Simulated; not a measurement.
# LiF (001) on BaMoO3(001): work function and capacitance, part 2 of 5

Aim: how a film of LiF (001) changes the work function of BaMoO3(001), and how thick it looks to a field.

Plane-wave DFT, PBE, built-in PAW.

So far, work function, upper face (eV): step 2 (the bare metal) 3.31.

## (3) Film on the metal, relaxed, 19 atoms, units 1

System of this step: 1 unit of LiF (001) on BaMoO3(001). The cell holds 19 atoms: 3 Ba, 9 O, 3 Mo, 2 Li and 2 F. Its edges and angles: a = 4.030 Å, b = 4.030 Å, c = 30.336 Å, α = 90.0°, β = 90.0°, γ = 90.0°. Regions: metal, 15 atoms (3 Ba, 9 O and 3 Mo); film, 4 atoms (2 Li and 2 F). Vacuum lies along c.

The structure is relaxed first, because levels and dipoles at a surface follow the positions of the outer atoms.

input.yaml reads:

```yaml
crystal:
  lattice:
    - [4.0300000026, 0.0, 0.0]
    - [0.0, 4.0300000026, 0.0]
    - [0.0, 0.0, 30.3355446525]
  atoms:
    - { symbol: Ba, position: [0.0, 0.0, 0.2966816684] }
    - { symbol: O, position: [0.5, 0.5, 0.2966816684] }
    - { symbol: Mo, position: [0.5, 0.5, 0.3634023736] }
    - { symbol: O, position: [0.0, 0.5, 0.3634023736] }
    - { symbol: O, position: [0.5, 0.0, 0.3634023736] }
    - { symbol: Ba, position: [0.0, 0.0, 0.4301230787] }
    - { symbol: O, position: [0.5, 0.5, 0.4301230787] }
    - { symbol: Mo, position: [0.5, 0.5, 0.4968437839] }
    - { symbol: O, position: [0.0, 0.5, 0.4968437839] }
    - { symbol: O, position: [0.5, 0.0, 0.4968437839] }
    - { symbol: Ba, position: [0.0, 0.0, 0.563564489] }
    - { symbol: O, position: [0.5, 0.5, 0.563564489] }
    - { symbol: Mo, position: [0.5, 0.5, 0.6302851942] }
    - { symbol: O, position: [0.0, 0.5, 0.6302851942] }
    - { symbol: O, position: [0.5, 0.0, 0.6302851942] }
    - { symbol: Li, position: [0.5, 0.0, 0.7033183316] }
    - { symbol: Li, position: [0.0, 0.5, 0.7033183316] }
    - { symbol: F, position: [0.5, 0.5, 0.7033183316] }
    - { symbol: F, position: [0.0, 0.0, 0.7033183316] }
kpoints:
  mp_grid: { grid: [8, 8, 1] }
hamiltonian:
  xc: pbe
scf:
  occupations: { method: fermi_dirac, width: 0.1 }
  convergence: { dr2_threshold: 1.0e-09 }
efield:
  axis: 3
  dipole_correction: true
  ramp_position: 0.97
  ramp_width: 0.06
relax:
  f_tol: 0.01
  max_steps: 90
  constraints: [{ sites: [0, 1, 2, 3, 4, 5, 6] }]
output:
  write_potential: true
  write_density: true
  volumetric_format: npy
```

Command:

```
$ dft run input.yaml --threads 4 --pin off --max-ram 12288MiB --backend cpu --events-out ev --progress --plain --runs-dir out
```

Numbers of over 12 decimals in the logs are rounded to 6 here.

What it wrote:

```text
[...]
Crystal: 19 atoms, lattice volume = 492.677 Å³
Basis set: ecut = 420 eV, 9653 PW (Γ), exchange–correlation on 54×54×432 points (8 copies of the dense FFT grid, shifted against one another)
Bands: 92, of which v1, the nominal top of the filled ones, is band 73 counted from 1 (72 counted from 0)
Symmetry: 8 space group operations
[...]
k-points: 15 of 64
[...]
SCF iter   1: F=—  HF=-39867.601197 eV  |F-HF|=—  |Δ(HF+E_count)|=         —  Δρ=1.14e-2  dr2=8.86e0  ethr=1.77e-3  p=-0.029 e·Å  D=-1.07e-2 V/Å  ΔV_dip=0.33 eV  dr2_dipole=3.44e0  V_vac-E_F(+/−)=1.96/1.63 eV  ⟨swp⟩=10.9  Hψ=7018  notcnv=0  defer=12
[...]
SCF iter  15: F=-39867.470821 eV  HF=-39867.470821 eV  |F-HF|=4.95e-10  |Δ(HF+E_count)|=   1.25e-9  Δρ=2.29e-7  dr2=2.40e-10  ethr=1.00e-12  p=-0.013 e·Å  D=-4.70e-3 V/Å  ΔV_dip=0.14 eV  dr2_dipole=1.76e-11  V_vac-E_F(+/−)=1.85/1.70 eV  ⟨swp⟩=8.1  Hψ=8631  notcnv=0
[...]
SCF 1 converged in 15 iterations: F = -39867.470821 eV  dr2 = 2.40e-10
[...]
relax step   1: F+E_penalty+E_count = -39867.47082088 eV  Δ(F+E_penalty+E_count) = +0.000e0 eV  max|allowed force component| = 1.760e0 eV/Å  Δτ_max = 0.0000 Å  (15 SCF iters, accepted)
[...]
SCF iter  12: F=-39867.659958 eV  HF=-39867.659958 eV  |F-HF|=4.15e-10  |Δ(HF+E_count)|=   6.24e-9  Δρ=2.26e-7  dr2=3.35e-10  ethr=1.00e-12  p=-0.127 e·Å  D=-4.67e-2 V/Å  ΔV_dip=1.42 eV  dr2_dipole=3.90e-12  V_vac-E_F(+/−)=3.10/1.68 eV  ⟨swp⟩=8.5  Hψ=9097  notcnv=0
[...]
SCF 2 converged in 12 iterations: F = -39867.659958 eV  dr2 = 3.35e-10
relax step   2: F+E_penalty+E_count = -39867.65995754 eV  Δ(F+E_penalty+E_count) = -1.891e-1 eV  max|allowed force component| = 6.097e-1 eV/Å  Δτ_max = 0.1948 Å  (12 SCF iters, accepted)
[...]
SCF iter  12: F=-39867.717073 eV  HF=-39867.717073 eV  |F-HF|=1.46e-10  |Δ(HF+E_count)|=   3.71e-9  Δρ=2.23e-7  dr2=4.21e-10  ethr=1.00e-12  p=-0.153 e·Å  D=-5.62e-2 V/Å  ΔV_dip=1.70 eV  dr2_dipole=1.46e-10  V_vac-E_F(+/−)=3.39/1.68 eV  ⟨swp⟩=8.0  Hψ=8601  notcnv=0
[...]
SCF 3 converged in 12 iterations: F = -39867.717073 eV  dr2 = 4.21e-10
[...]
relax step   3: F+E_penalty+E_count = -39867.71707297 eV  Δ(F+E_penalty+E_count) = -5.712e-2 eV  max|allowed force component| = 3.507e-1 eV/Å  Δτ_max = 0.0959 Å  (12 SCF iters, accepted)
[...]
relax step   4: F+E_penalty+E_count = -39867.73037570 eV  Δ(F+E_penalty+E_count) = -1.330e-2 eV  max|allowed force component| = 1.183e-1 eV/Å  Δτ_max = 0.0647 Å  (11 SCF iters, accepted)
[...]
relax step   5: F+E_penalty+E_count = -39867.73218127 eV  Δ(F+E_penalty+E_count) = -1.806e-3 eV  max|allowed force component| = 1.664e-2 eV/Å  Δτ_max = 0.0323 Å  (10 SCF iters, accepted)
SCF iter   1: F=—  HF=-39867.729874 eV  |F-HF|=—  |Δ(HF+E_count)|=         —  Δρ=1.10e-4  dr2=1.26e-4  ethr=6.38e-7  p=-0.142 e·Å  D=-5.23e-2 V/Å  ΔV_dip=1.59 eV  dr2_dipole=2.96e-5  V_vac-E_F(+/−)=3.27/1.68 eV  ⟨swp⟩=2.5  Hψ=2591  notcnv=0  defer=42
[...]
SCF iter   7: F=-39867.732233 eV  HF=-39867.732233 eV  |F-HF|=2.40e-10  |Δ(HF+E_count)|=  1.09e-10  Δρ=2.11e-7  dr2=3.38e-10  ethr=1.00e-12  p=-0.142 e·Å  D=-5.22e-2 V/Å  ΔV_dip=1.58 eV  dr2_dipole=1.29e-13  V_vac-E_F(+/−)=3.27/1.69 eV  ⟨swp⟩=8.3  Hψ=8980  notcnv=0
[...]
SCF 6 converged in 7 iterations: F = -39867.732233 eV  dr2 = 3.38e-10
relax step   6: F+E_penalty+E_count = -39867.73223335 eV  Δ(F+E_penalty+E_count) = -5.209e-5 eV  max|allowed force component| = 4.051e-3 eV/Å  Δτ_max = 0.0034 Å  (7 SCF iters, accepted)
NSCF: frozen V_eff on 15 k-points
[...]
SCF converged after 7 iterations
Free energy (F): -39867.732233 eV
[...]
Internal energy: -39867.554709 eV  (E = F + TS)
E sigma→0 (E₀):  -39867.643471 eV
Entropy (-TS):   -0.177525 eV (-9.343 meV/atom)
Fermi energy:    4.861504 eV
Dipole field:    D = -0.052154 V/Å  (p = -0.142000 e·Å, saw-weighted, corrected)
Work function:   Φ+ = 3.2686 eV   Φ− = 1.6857 eV
[...]
--- Forces (eV/Å), atoms counted from 1 ---
  atom   1  Ba     0.00000000    -0.00000000     0.29261223
  atom   2  O     -0.00000000     0.00000000    -0.16811364
  atom   3  Mo    -0.00000000     0.00000000    -0.23720662
  atom   4  O     -0.00000000     0.00000000    -0.20564092
  atom   5  O     -0.00000000    -0.00000000    -0.20564092
  atom   6  Ba     0.00000000     0.00000000     0.14390052
  atom   7  O      0.00000000     0.00000000     0.38128701
  atom   8  Mo    -0.00000000     0.00000000    -0.00062952
  atom   9  O      0.00000000     0.00000000    -0.00062927
  atom  10  O     -0.00000000     0.00000000    -0.00062927
  atom  11  Ba     0.00000000     0.00000000     0.00167494
  atom  12  O     -0.00000000    -0.00000000    -0.00080715
  atom  13  Mo    -0.00000000     0.00000000    -0.00290387
  atom  14  O      0.00000000     0.00000000    -0.00405107
  atom  15  O     -0.00000000     0.00000000    -0.00405107
  atom  16  Li    -0.00000000     0.00000000     0.00388905
  atom  17  Li     0.00000000     0.00000000     0.00388905
  atom  18  F      0.00000000    -0.00000000     0.00325336
  atom  19  F     -0.00000000     0.00000000    -0.00007227
  max |Σ_I F_I| component: 1.31e-4 eV/Å
--- Band table (eV; the first three rows and the last of 15) ---
  k-point 0: bands = [... 69 lower, 1.4369, 3.0353, 3.1271, 3.3871, 3.4155, 3.4155, 4.3808, 4.3808, ... 15 higher]
  k-point 1: bands = [... 69 lower, 1.5007, 3.4026, 3.4974, 3.5647, 3.7268, 3.8404, 4.3927, 4.4877, ... 15 higher]
  k-point 2: bands = [... 69 lower, 1.5519, 3.4542, 4.3530, 4.3668, 4.4798, 4.5004, 4.7076, 4.9192, ... 15 higher]
  k-point 14: bands = [... 69 lower, 2.1240, 5.6688, 5.6688, 6.0151, 6.0151, 6.3027, 6.3798, 6.3798, ... 15 higher]
--- Relaxed structure (6 steps of the walk, 6 accepted, 0 SCFs on fresh bases) ---
  F+E_penalty+E_count = -39867.73223335 eV   max|allowed force component| = 4.051e-3 eV/Å
  atoms:
    - { symbol: Ba, position: [0.0, 0.0, 0.296682] }
    - { symbol: O, position: [0.5, 0.5, 0.296682] }
    - { symbol: Mo, position: [0.5, 0.5, 0.363402] }
    - { symbol: O, position: [0.0, 0.5, 0.363402] }
    - { symbol: O, position: [0.5, 0.0, 0.363402] }
    - { symbol: Ba, position: [0.0, 0.0, 0.430123] }
    - { symbol: O, position: [0.5, 0.5, 0.430123] }
    - { symbol: Mo, position: [0.5, 0.5, 0.496416] }
    - { symbol: O, position: [-3.089593894281989e-19, 0.5, 0.496633] }
    - { symbol: O, position: [0.5, 0.0, 0.496633] }
    - { symbol: Ba, position: [3.696557725539533e-18, 0, 0.566092] }
    - { symbol: O, position: [0.5, 0.5, 0.562990] }
    - { symbol: Mo, position: [0.5, 0.5, 0.628518] }
    - { symbol: O, position: [1.2472503038667357e-18, 0.5, 0.631138] }
    - { symbol: O, position: [0.5, 0, 0.631138] }
    - { symbol: Li, position: [0.5, 0, 0.703712] }
    - { symbol: Li, position: [5.753723601196414e-19, 0.5, 0.703712] }
    - { symbol: F, position: [0.5, 0.5, 0.700631] }
    - { symbol: F, position: [1.8000173239960483e-17, 0, 0.715626] }
```

It took 2.7 min on 4 threads of Arm Neoverse V1, shared host; peak memory 1.5 GiB; 11 min of CPU time.

Step by step:

```tsv
step	energy less that of the first step (eV)	largest force component (eV/Å)
1	0.0000	1.7604
2	-0.1891	0.6097
3	-0.2463	0.3507
4	-0.2596	0.1183
5	-0.2614	0.0166
6	-0.2614	0.0041
```

The run keeps the 8 symmetry operations that it works with, so distortions that break them were not tested.

The atoms that moved most (Å):

```tsv
atom	dx	dy	dz	length
F19	0.000	0.000	0.373	0.373
F18	0.000	0.000	-0.082	0.082
Ba11	0.000	0.000	0.077	0.077
Mo13	0.000	0.000	-0.054	0.054
O15	0.000	0.000	0.026	0.026
O14	0.000	0.000	0.026	0.026
O12	0.000	0.000	-0.017	0.017
Mo8	0.000	0.000	-0.013	0.013
```

This step gave:

```yaml
energy_at_zero_smearing: -39867.6435 eV
work_function_upper_face: 3.269 eV
work_function_lower_face: 1.686 eV
dipole_along_the_normal: -0.1420 e·Å
step_between_the_vacuum_levels: 1.583 eV
```

Running mean over 4.048 and then 2.015 Å of the planar mean; the ramp of the sawtooth is left out. Electron's electrostatic potential energy less the Fermi level against z:

z (Å), electron's electrostatic potential energy less the Fermi level (eV) and a bar from the least value:
```
      3.5       1.63 ##########################
      4.0       1.59 ##########################
      4.5       1.53 ##########################
      5.0       1.42 #########################
      5.5       1.21 #########################
      6.0       0.71 ########################
      6.5      -0.16 #####################
      7.0      -1.26 ###################
      7.5      -2.40 ################
      8.0      -3.58 #############
      8.5      -4.87 ##########
      9.0      -6.18 ######
      9.5      -7.38 ###
     10.0      -8.26 #
     10.5      -8.63 
     11.0      -8.70 
     11.5      -8.71 
     12.0      -8.71 
     12.5      -8.70 
     13.0      -8.68 
     13.5      -8.64 
     14.0      -8.58 
     14.5      -8.51 
     15.0      -8.48 #
     15.5      -8.49 #
     16.0      -8.53 
     16.5      -8.56 
     17.0      -8.55 
     17.5      -8.42 #
     18.0      -8.11 #
     18.5      -7.65 ###
     19.0      -7.18 ####
     19.5      -6.71 #####
     20.0      -6.12 ######
     20.5      -5.16 #########
     21.0      -3.80 ############
     21.5      -2.40 ################
     22.0      -1.18 ###################
     22.5      -0.26 #####################
     23.0       0.60 #######################
     23.5       1.50 ##########################
     24.0       2.35 ############################
     24.5       2.95 #############################
     25.0       3.20 ##############################
     25.5       3.26 ##############################
     26.0       3.27 ##############################
     26.5       3.27 ##############################
     27.0       3.26 ##############################
```

The relaxation took 6 steps and lowered the energy by 0.26 eV; the largest force on the free atoms ends at 0.0041 eV/Å.

The work function is now 3.27 eV, -0.05 eV from the bare metal.

## (4) Single point, 19 atoms, units 1, field 0.1 V/Å

A sawtooth potential applies the field, turning back in the middle of the vacuum. With the dipole correction the typed value is the field outside the slab. The induced dipole is small, so the SCF threshold is tight.

input.yaml reads:

```yaml
crystal:
  lattice:
    - [4.0300000026, 0.0, 0.0]
    - [0.0, 4.0300000026, 0.0]
    - [0.0, 0.0, 30.3355446525]
  atoms:
    - { symbol: Ba, position: [0.0, 0.0, 0.2966816684] }
    - { symbol: O, position: [0.5, 0.5, 0.2966816684] }
    - { symbol: Mo, position: [0.5, 0.5, 0.3634023736] }
    - { symbol: O, position: [0.0, 0.5, 0.3634023736] }
    - { symbol: O, position: [0.5, 0.0, 0.3634023736] }
    - { symbol: Ba, position: [0.0, 0.0, 0.4301230787] }
    - { symbol: O, position: [0.5, 0.5, 0.4301230787] }
    - { symbol: Mo, position: [0.5, 0.5, 0.4964156666] }
    - { symbol: O, position: [0.0, 0.5, 0.4966325292] }
    - { symbol: O, position: [0.5, 0.0, 0.4966325292] }
    - { symbol: Ba, position: [0.0, 0.0, 0.5660920548] }
    - { symbol: O, position: [0.5, 0.5, 0.56298996] }
    - { symbol: Mo, position: [0.5, 0.5, 0.6285184577] }
    - { symbol: O, position: [0.0, 0.5, 0.6311380166] }
    - { symbol: O, position: [0.5, 0.0, 0.6311380166] }
    - { symbol: Li, position: [0.5, 0.0, 0.7037117494] }
    - { symbol: Li, position: [0.0, 0.5, 0.7037117494] }
    - { symbol: F, position: [0.5, 0.5, 0.7006307907] }
    - { symbol: F, position: [0.0, 0.0, 0.7156261663] }
kpoints:
  mp_grid: { grid: [8, 8, 1] }
hamiltonian:
  xc: pbe
scf:
  occupations: { method: fermi_dirac, width: 0.1 }
  convergence: { dr2_threshold: 1.0e-10 }
efield:
  axis: 3
  dipole_correction: true
  ramp_position: 0.97
  ramp_width: 0.06
  amplitude: 0.1
output:
  write_potential: true
  write_density: true
  volumetric_format: npy
```

What it wrote:

```text
[...]
Crystal: 19 atoms, lattice volume = 492.677 Å³
Basis set: ecut = 420 eV, 9653 PW (Γ)
Bands: 92, of which v1, the nominal top of the filled ones, is band 73 counted from 1 (72 counted from 0)
Symmetry: 8 space group operations
[...]
k-points: 15 of 64
[...]
SCF iter   1: F=—  HF=-39892.072746 eV  |F-HF|=—  |Δ(HF+E_count)|=         —  Δρ=1.23e-1  dr2=9.16e1  ethr=3.10e-3  p=0.143 e·Å  D=5.27e-2 V/Å  ΔV_dip=-1.60 eV  dr2_dipole=1.96e-1  V_vac-E_F(+/−)=6.41/5.23 eV  ⟨swp⟩=11.9  Hψ=7915  notcnv=0  defer=1
[...]
SCF iter  27: F=-39867.724458 eV  HF=-39867.724458 eV  |F-HF|=1.46e-11  |Δ(HF+E_count)|=  2.98e-10  Δρ=1.05e-7  dr2=6.08e-11  ethr=1.00e-12  p=0.016 e·Å  D=6.05e-3 V/Å  ΔV_dip=-0.18 eV  dr2_dipole=8.21e-12  V_vac-E_F(+/−)=4.02/1.42 eV  ⟨swp⟩=21.1  Hψ=7383  notcnv=0
[...]
SCF 1 converged in 27 iterations: F = -39867.724458 eV  dr2 = 6.08e-11
[...]
SCF converged after 27 iterations
Free energy (F): -39867.724458 eV
[...]
Internal energy: -39867.545445 eV  (E = F + TS)
E sigma→0 (E₀):  -39867.634952 eV
Entropy (-TS):   -0.179013 eV (-9.422 meV/atom)
Fermi energy:    4.731311 eV
Dipole field:    D = 0.006057 V/Å  (p = 0.016490 e·Å, saw-weighted, corrected)
Work function:   not extracted (applied field tilts the vacuum); planar V_es + V_field profile in the machine report
[...]
--- Band table (eV; the first three rows and the last of 15) ---
  k-point 0: bands = [... 69 lower, 1.3147, 2.9064, 2.9985, 3.2585, 3.2893, 3.2893, 4.2551, 4.2551, ... 15 higher]
  k-point 1: bands = [... 69 lower, 1.3816, 3.2756, 3.3691, 3.4362, 3.6004, 3.7125, 4.2669, 4.3621, ... 15 higher]
  k-point 2: bands = [... 69 lower, 1.4330, 3.3276, 4.2259, 4.2382, 4.3530, 4.3728, 4.5800, 4.7934, ... 15 higher]
  k-point 14: bands = [... 69 lower, 2.0022, 5.5412, 5.5412, 5.8883, 5.8883, 6.1747, 6.2533, 6.2533, ... 15 higher]
```

Elapsed: 80 s, on 4 threads; peak memory 1.6 GiB.

In the SCF lines HF is the Harris–Foulkes energy and dr2 the Hartree energy of the density residual, in eV; the loop may stop once dr2 is under the threshold and the program's other checks hold. Hψ counts applications of the Hamiltonian.

This step gave:

- energy at zero smearing: -39867.6350 eV
- dipole along the normal: 0.01649 e·Å

The dipole is 0.0165 e·Å.

## (5) Single point, 19 atoms, units 1, field -0.1 V/Å

Changes to input.yaml since step 4:

```diff
@@ -37,3 +37,3 @@
   ramp_width: 0.06
-  amplitude: 0.1
+  amplitude: -0.1
 output:
```

What it wrote:

```text
[...]
Crystal: 19 atoms, lattice volume = 492.677 Å³
Basis set: ecut = 420 eV, 9653 PW (Γ)
Bands: 92, of which v1, the nominal top of the filled ones, is band 73 counted from 1 (72 counted from 0)
Symmetry: 8 space group operations
[...]
k-points: 15 of 64
[...]
SCF iter   1: F=—  HF=-39892.082292 eV  |F-HF|=—  |Δ(HF+E_count)|=         —  Δρ=1.23e-1  dr2=9.17e1  ethr=3.10e-3  p=-0.143 e·Å  D=-5.27e-2 V/Å  ΔV_dip=1.60 eV  dr2_dipole=3.03e-1  V_vac-E_F(+/−)=5.20/6.39 eV  ⟨swp⟩=12.3  Hψ=8037  notcnv=0
[...]
SCF iter  39: F=-39867.752762 eV  HF=-39867.752762 eV  |F-HF|=7.28e-11  |Δ(HF+E_count)|=  3.49e-10  Δρ=4.86e-8  dr2=4.73e-11  ethr=1.00e-12  p=-0.298 e·Å  D=-1.09e-1 V/Å  ΔV_dip=3.32 eV  dr2_dipole=3.79e-11  V_vac-E_F(+/−)=2.45/1.92 eV  ⟨swp⟩=21.9  Hψ=7666  notcnv=0
[...]
SCF 1 converged in 39 iterations: F = -39867.752762 eV  dr2 = 4.73e-11
[...]
SCF converged after 39 iterations
Free energy (F): -39867.752762 eV
[...]
Internal energy: -39867.577187 eV  (E = F + TS)
E sigma→0 (E₀):  -39867.664975 eV
Entropy (-TS):   -0.175575 eV (-9.241 meV/atom)
Fermi energy:    4.988598 eV
Dipole field:    D = -0.109482 V/Å  (p = -0.298087 e·Å, saw-weighted, corrected)
Work function:   not extracted (applied field tilts the vacuum); planar V_es + V_field profile in the machine report
[...]
--- Band table (eV; the first three rows and the last of 15) ---
  k-point 0: bands = [... 69 lower, 1.5547, 3.1611, 3.2526, 3.5128, 3.5384, 3.5384, 4.5029, 4.5029, ... 15 higher]
  k-point 1: bands = [... 69 lower, 1.6147, 3.5262, 3.6224, 3.6901, 3.8499, 3.9653, 4.5149, 4.6098, ... 15 higher]
  k-point 2: bands = [... 69 lower, 1.6656, 3.5775, 4.4766, 4.4922, 4.6032, 4.6246, 4.8321, 5.0415, ... 15 higher]
  k-point 14: bands = [... 69 lower, 2.2421, 5.7930, 5.7930, 6.1384, 6.1384, 6.4276, 6.5028, 6.5028, ... 15 higher]
```

Wall time 1.7 min (4 threads); peak memory 1.6 GiB; 6.7 min of CPU time.

This step gave:

* energy at zero smearing: -39867.6650 eV
* dipole along the normal: -0.2981 e·Å

The dipole is -0.298 e·Å.

(Continued in part 3 of 5.)

[Logs are printed without paths, hosts, clocks, repeated set-up lines and the standing remarks that a program may print on its own settings, such as how far it seeks lower states.]

[Hosts, paths, dates, database ids (printed as entryN), source tags and the programs' standing remarks are cut or masked in the printed files.]

[Maps of the electrostatic potential energy from the program leave out the sawtooth potential of an applied field or a dipole correction, so their vacuum need not be flat; planar profiles and work functions include it.]
